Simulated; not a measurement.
In doubt: masses and optical values from hybrid runs of this build are listed as unsure (in some of the runs), which bears on the screening that GW takes from such a start.

The crystal is TeWSe (2H monolayer (Janus)).

The cell holds 3 atoms: 1 W, 1 Se and 1 Te. Cell: a = 3.381 Å, b = 3.381 Å, c = 30.200 Å, α = 90.0°, β = 90.0°, γ = 120.0°. Vacuum lies along c.

```xyz
3
Lattice="3.3814 0.0000 0.0000 -1.6907 2.9284 0.0000 0.0000 0.0000 30.2000" Properties=species:S:1:pos:R:3
W     0.0000    1.9523   15.2251
Se    1.6907    0.9761   16.8432
Te    1.6907    0.9761   13.3568
```

The structure was relaxed with PBEsol. The runs that relaxed it are not among those shown. Spin-orbit coupling is left out unless a run names it.

Gaps computed with an electronic-structure code without a self-energy: HSE06 1.96 eV and PBE0 2.62 eV.

Question: What gap should G0W0 on HSE06 give (6×6×1 mesh, 269 empty bands, screening to 54 eV, PAW set soft_1 files)?

About 2.34 eV: on its mesh the run moves the gap from 1.96 eV by +0.38 eV. A band edge moves to another state on the way. Among the scalar-relativistic levels given, PBE0 is nearest (+0.28 eV). Bands and cutoff are finite, so the gap is not at the basis limit. The miss can reach some tenths of an eV and take either sign; the mesh is an error of its own. The mesh in the plane is coarse for a sheet; gap and any exciton binding can still move on denser ones. The many-body steps are scalar-relativistic: spin-orbit coupling is not in them.

Wall times of the underlying runs (TeWSe, 3 atoms, k-mesh 6×6×1, cutoff 420 eV), all on 4 threads of Arm Neoverse V1, shared host:

| run | level | empty bands | screening cutoff | frequencies | wall time |
| --- | --- | --- | --- | --- | --- |
| SCF and bands | HSE06 | – | – | – | 80 s |
| G0W0 | HSE06 | 269 | 54 eV | contour deformation | 5.5 min |
| SCF and bands | PBE0 | – | – | – | 78 s |

[Paths, hosts, dates, memory and timing lines, banners, echoed tables and standing remarks are left out of the program output.]

[Logs are printed without paths, hosts, clocks, repeated set-up lines and the standing remarks that a program may print on its own settings, such as how far it seeks lower states.]

[Runs of the session that timed out or met a known fault of the program may be left out.]

[Cells called generated may have been cut or substituted from an entry of the Crystallography Open Database or the Materials Project.]

[Hosts, paths, dates, database ids (printed as entryN), source tags and the programs' standing remarks are cut or masked in the printed files.]
